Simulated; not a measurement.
# Simulated STM of WGe2P4, 2 layers, AA', part 4 of 4

Aim: Tersoff-Hamann images and vacuum spectra of WGe2P4, 2 layers, AA'.

Plane-wave DFT, PBE-D3(BJ), built-in PAW (the session's first sound run).

So far. Step 4 (Another functional: hamiltonian.xc = "r2scan"): The gap is 0.43 eV. Step 5 (Another functional: hamiltonian.xc = "lda"): The gap is 0.29 eV.

### 7. The same run with other settings: scf.occupations.width = 0.001

Level of this step: plane-wave DFT, PBE-D3(BJ), built-in PAW; Tersoff-Hamann images.

Another changed input: it repeats the earlier run that gave the images with scf.occupations.width from 0.05 to 0.001; its output block differs too.

input.yaml

```yaml
crystal:
  lattice:
    - [3.4947866438, 0.0, 0.0]
    - [-1.7473933219, 3.0265740144, 0.0]
    - [0.0, 0.0, 39.2600688416]
  atoms:
    - { symbol: P, position: [0.0, 0.0, 0.2165049693] }
    - { symbol: Ge, position: [0.3333333333, 0.6666666667, 0.2447943469] }
    - { symbol: P, position: [0.3333333333, 0.6666666667, 0.3038977202] }
    - { symbol: W, position: [0.0, 0.0, 0.3394740539] }
    - { symbol: P, position: [0.3333333333, 0.6666666667, 0.3750540834] }
    - { symbol: Ge, position: [0.3333333333, 0.6666666667, 0.4341024257] }
    - { symbol: P, position: [0.0, 0.0, 0.4623625112] }
    - { symbol: P, position: [0.3333333333, 0.6666666667, 0.5376374888] }
    - { symbol: Ge, position: [0.0, 0.0, 0.5658975743] }
    - { symbol: P, position: [0.0, 0.0, 0.6249459166] }
    - { symbol: W, position: [0.3333333333, 0.6666666667, 0.6605259461] }
    - { symbol: P, position: [0.0, 0.0, 0.6961022798] }
    - { symbol: Ge, position: [0.0, 0.0, 0.7552056531] }
    - { symbol: P, position: [0.3333333333, 0.6666666667, 0.7834950307] }
kpoints:
  mp_grid: { grid: [18, 18, 1] }
hamiltonian:
  xc: pbe
  dispersion: d3bj
scf:
  occupations: { method: fermi_dirac, width: 0.001 }
  convergence: { dr2_threshold: 1.0e-09 }
  n_extra_bands: 22
efield:
  axis: 3
  dipole_correction: true
  ramp_position: 0.97
  ramp_width: 0.06
output:
  band_densities: [{ e_range: [-2.0, 0] }, { e_range: [0, 2.0] }]
  write_potential: true
  write_density: true
  volumetric_format: npy
```

Command:

```
$ dft run input.yaml --threads 4 --pin off --max-ram 6144MiB --backend cpu --events-out ev --progress --plain --runs-dir out
```

Numbers of over 12 decimals in the logs are rounded to 6 here.

The log of the run:

```text
[...]
Crystal: 14 atoms, lattice volume = 415.263 Å³
Basis set: ecut = 420 eV, 8081 PW (Γ)
Bands: 84, of which v1, the nominal top of the filled ones, is band 62 counted from 1 (61 counted from 0)
Symmetry: 6 space group operations
k-points: 37 of 324 (time reversal used)
[...]
SCF iter   1: F=—  HF=-44001.981603 eV  |F-HF|=—  |Δ(HF+E_count)|=         —  Δρ=4.60e-3  dr2=7.29e-1  ethr=1.77e-3  p=0.000 e·Å  D=2.72e-14 V/Å  ΔV_dip=-0.00 eV  dr2_dipole=2.45e-7  V_vac-E_F(+/−)=5.13/5.13 eV  ⟨swp⟩=8.4  Hψ=15173  notcnv=0  defer=218
[...]
SCF iter  14: F=-44001.915884 eV  HF=-44001.915884 eV  |F-HF|=9.46e-11  |Δ(HF+E_count)|=  1.53e-10  Δρ=1.51e-7  dr2=2.28e-10  ethr=1.00e-12  p=-0.000 e·Å  D=-3.62e-8 V/Å  ΔV_dip=0.00 eV  dr2_dipole=2.18e-13  V_vac-E_F(+/−)=4.84/4.84 eV  ⟨swp⟩=11.5  Hψ=13291  notcnv=0
SCF 1 converged in 14 iterations: F = -44001.915884 eV  dr2 = 2.28e-10
[...]
SCF converged after 14 iterations
Free energy (F): -44001.915884 eV
[...]
Internal energy: -44001.915884 eV  (E = F + TS)
E sigma→0 (E₀):  -44001.915884 eV
Fermi energy:    4.604329 eV
Dipole field:    D = 0.000000 V/Å  (p = 0.000001 e·Å, saw-weighted, corrected)
Work function:   Φ+ = 4.8426 eV   Φ− = 4.8426 eV
[...]
--- Band table (eV; the first three rows and the last of 37) ---
  k-point 0: bands = [... 58 lower, 3.7904, 3.7904, 3.8733, 4.4363, 6.9662, 6.9662, 6.9720, 6.9720, ... 18 higher]
  k-point 1: bands = [... 58 lower, 3.6629, 3.6979, 3.9297, 4.3974, 6.8380, 6.8703, 7.0554, 7.0584, ... 18 higher]
  k-point 2: bands = [... 58 lower, 3.4581, 3.4905, 3.8984, 4.2487, 6.5574, 6.6322, 6.6631, 6.8971, ... 18 higher]
  k-point 36: bands = [... 58 lower, 3.0158, 3.0158, 4.0627, 4.0853, 4.7737, 4.7737, 5.4168, 5.4168, ... 18 higher]
--- Band densities, each state counted as filled ---
  window                                       electrons  max residual (eV)  cut levels
  e_range: [-2, 0]                              9.185185             3.3e-6           0
  e_range: [0, 2]                              10.827160             4.9e-4           0
```

Run time: 65 s. Hardware: 4 threads of Arm Neoverse V1, shared host; peak memory 1.9 GiB; 4.3 min of CPU time.

This step gave:

- gap on the k-mesh: 0.3374 eV
- dipole along the normal: 9.18e-7 e·Å
- decay constant at -2 V: 1.293 Å⁻¹
- decay constant at +2 V: 1.010 Å⁻¹
- ionisation energy, upper face: 5.011 eV
- electron affinity, upper face: 4.673 eV

Tip height over the top atom over a1 and a2. Constant current at the density 4.240e-04 e/Å^3, sample bias -2 V.

Ten even steps from '_' (2.15 Å) to '@' (2.75 Å):
```
____..::--==++****############****++==--::..____
__..::--==++**######%%%%%%######**++==--::..____
..::--==++**####%%%%%%%%%%%%####**++==--::......
::--==++**##%%%%%%@@@@@@%%%%%%##**++==--::......
--==++**##%%%%@@@@@@@@@@@@%%%%##**++==--::....::
==++**##%%%%@@@@@@@@@@@@@@%%%%##**++==--::::::--
++**####%%@@@@@@@@@@@@@@@@%%####**++----::::----
++**##%%%%@@@@@@@@@@@@@@%%%%##**++==--::::::--==
**####%%@@@@@@@@@@@@@@@@%%####**++==--::::--==++
**##%%%%@@@@@@@@@@@@@@%%%%##**++==--::::::--==++
**##%%%%@@@@@@@@@@@@%%%%##**++==--::::::::--==++
**##%%%%%%@@@@@@%%%%%%##**++==--::::..::::--==++
**####%%%%%%%%%%%%####**++==--::::....::::--==++
**######%%%%%%######**++==--::::......::::--==++
****############****++==--::::..____..::::--==++
++**************++++==--::::..______..::::--==++
++++++++++++++++====--::::....____....::::--====
==============------::::..............::::------
----------------::::::::::::::::::::::::::::----
::::::::::::::::::::::::::::::::::::::::::::::::
............::::::--------------------::::::....
______......::----==================----::......
______....::----==++++++++++++++++==----::....__
______..::--==++++**************++++==--::..____
```
Columns: a1 from 0 to 0.958; rows upwards: a2 from 0 to 0.958.

Tip height over the top atom over a1 and a2. Constant current at the density 9.979e-04 e/Å^3, sample bias +2 V.

Ten even steps from '0' (2.33 Å) to '9' (2.58 Å):
```
001234567888888765432100
012345678888888765432100
123456788999988765432111
234567889999988765432222
345678899999988765433223
456788999999988765443334
567889999999988765544445
678899999999988766555556
788999999999988776655667
888999999999888776666677
888999999998888777667778
888999999988887777777778
888888888888887777777788
888888888888777777777778
777777777777777777777777
666666666777777777777777
555555556667777777777666
444444455666777777766655
333333445566777777665544
222223345567777777655433
111122345667777776654322
000122345677787776543221
000123456778888776543210
000123456788888765432100
```
Columns: a1 from 0 to 0.958; rows upwards: a2 from 0 to 0.958.

| quantity | this run | earlier run | difference |
| --- | --- | --- | --- |
| decay constant at -2 V (Å⁻¹) | 1.293 | 1.293 | -6.0e-5 |
| corrugation at -2 V, setpoint from 2.5 Å (Å) | 0.6043 | 0.6044 | -7.3e-5 |
| decay constant at +2 V (Å⁻¹) | 1.010 | 1.009 | 7.2e-4 |
| corrugation at +2 V, setpoint from 2.5 Å (Å) | 0.2548 | 0.2556 | -8.3e-4 |

Nothing in the table moves by 0.01 in its unit.

### 8. Results

```
filled states, sample bias -0.8 V, setpoint the mean density at 2.5 Å : corrugation 0.42 Å, highest over P
filled states, sample bias -0.8 V, setpoint the mean density at 4 Å   : corrugation 0.078 Å, highest over P
filled states, sample bias -2 V, setpoint the mean density at 2.5 Å   : corrugation 0.60 Å, highest over P
filled states, sample bias -2 V, setpoint the mean density at 4 Å     : corrugation 0.16 Å, highest over P
filled states, sample bias -3 V, setpoint the mean density at 2.5 Å   : corrugation 0.60 Å, highest over P
filled states, sample bias -3 V, setpoint the mean density at 4 Å     : corrugation 0.20 Å, highest over P
empty states, sample bias +0.8 V, setpoint the mean density at 2.5 Å  : corrugation 0.092 Å, highest over P
empty states, sample bias +0.8 V, setpoint the mean density at 4 Å    : corrugation 0.17 Å, highest 2.0 Å off the nearest upper atom (P)
empty states, sample bias +2 V, setpoint the mean density at 2.5 Å    : corrugation 0.26 Å, highest over P
empty states, sample bias +2 V, setpoint the mean density at 4 Å      : corrugation 0.054 Å, highest 2.0 Å off the nearest upper atom (P)
empty states, sample bias +3 V, setpoint the mean density at 2.5 Å    : corrugation 0.10 Å, highest over P
empty states, sample bias +3 V, setpoint the mean density at 4 Å      : corrugation 0.0065 Å, too flat to name a site
```

What this shows: The bright spots lie over P in the filled states and over P or, by bias and height, over a site between the upper atoms in the empty states, with corrugations from 0.0065 to 0.60 Å. Between 3 and 5 Å the density falls as exp(−2κz) with κ from 0.96 to 1.44 Å⁻¹, so the current drops by a factor of 6.8 to 18 per ångström. Biases count from the Fermi level of the run, which lies in the gap, so windows that don't reach a band edge give no image. The Tersoff-Hamann model takes an s-wave tip and leaves out forces between tip and sample. Images nearer than 3 Å are at the edge of what it can describe. Spin-orbit coupling is left out, which matters for the bands of elements this heavy. The outer anions sit over the metal atoms, one of several polytypes of such layers and not the lowest for every compound.

[Logs are printed without paths, hosts, clocks, repeated set-up lines and the standing remarks that a program may print on its own settings, such as how far it seeks lower states.]

[Hosts, paths, dates, database ids (printed as entryN), source tags and the programs' standing remarks are cut or masked in the printed files.]
